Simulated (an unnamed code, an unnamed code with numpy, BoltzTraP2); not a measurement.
# AlGaN2 (invented, alpha-NaFeO2 type): Seebeck coefficient, 900 K against p-type doping, fitted and tested on a withheld row

System: AlGaN2 (invented, alpha-NaFeO2 type), 1 Al, 1 Ga and 2 N in the cell, space group R-3m. Cell as run: a = 5.065, b = 5.065, c = 5.065 Å, angles 33.6, 33.6, 33.6°, 4 atoms. From the study “Band extrema and thermoelectric coefficients of AlGaN2 (invented, alpha-NaFeO2 type)”.

Method: DFT PBEsol, scalar-relativistic, plane waves, PAW (unnamed code). Settings shared by all rows: cutoff 420 eV. Semilocal functionals usually give gaps that are too small, and light masses that are too light along with them. Spin–orbit coupling is left out, which can shift and split bands of the heavier elements. The structure was built on a prototype and is not known to exist; its stability against other structures was not tested.

Boltzmann transport in rigid bands with a constant relaxation time, without phonon drag. Mean of the diagonal.

Computed values, one withheld:

```csv
p-type doping (cm⁻³),"Seebeck coefficient, 900 K (μV/K)"
1.000e17,1047.7
1.000e18,849.3
3.000e18,754.6
1.000e19,?
3.000e19,556.3
1.000e20,452.7
3.000e20,358.5
1.000e21,256.4
```

What Seebeck coefficient, 900 K should the row at p-type doping = 1.000e19 cm⁻³ hold? Fit a suitable law to the other rows.

**Law.** For a non-degenerate semiconductor the Seebeck coefficient moves by (k/e) ln 10 = 198 μV/K for each decade of carriers, a straight line in log10 n. Only rows with |S| over 200 μV/K (a picked bound, near the onset of degeneracy) and past any maximum of |S| are used. In symbols, S = c0 + c1 log10 n, with Seebeck coefficient, 900 K in μV/K.

**Fit.** Least squares on 7 rows: the means are 19.2044 for log10 n and 610.786 for the value; the sums about the means are Sxx = 12.39 and Sxy = -2453.03. So c1 = Sxy/Sxx = -197.984 and c0 = 610.786 − c1 × 19.2044 = 4412.95.

```csv
p-type doping (cm⁻³),log10 n,computed,fit,computed − fit
1.000e17,17,1047.7,1047.22,0.48
1.000e18,18,849.3,849.24,0.06
3.000e18,18.477,754.6,754.80,-0.20
3.000e19,19.477,556.3,556.82,-0.52
1.000e20,20,452.7,453.27,-0.57
3.000e20,20.477,358.5,358.83,-0.33
1.000e21,21,256.4,255.29,1.11
```

The slope is -198 μV/K a decade, 100 % of the non-degenerate 198.

**Prediction.** At p-type doping = 1.000e19 cm⁻³, log10 n = 19, so the law predicts 651.25 μV/K. The computed value is 650.9 μV/K, 0.35 below the prediction (0.1 % of it). The row lies between fitted rows, so this is an interpolation. The miss is smaller than the rms residual of the fit, 0.56.

Measured cost of this study's runs, whether or not they are used above (unnamed code, PBEsol, AlGaN2, 4 atoms, k-mesh 9×9×9, cutoff 420 eV), all on 2 threads of Arm Neoverse N1, shared host:

| run | dense mesh | runs | wall time |
| --- | --- | --- | --- |
| SCF | – | 2 | 2.6 to 3.1 s each |
| cell relaxation | – | 3 | 6.2 to 17 s each |
| SCF, dense-mesh levels and bands, from a saved state | 18×18×18 | 1 | 14 s |
| SCF and states at listed k-points, from a saved state | – | 3 | 3.9 to 6.1 s each |

[Launcher and loader lines and one remark on files are left out of these logs.]

[Logs are printed without paths, hosts, clocks, repeated set-up lines and the standing remarks that a program may print on its own settings, such as how far it seeks lower states.]

[Hosts, paths, dates, database ids (printed as entryN), source tags and the programs' standing remarks are cut or masked in the printed files.]
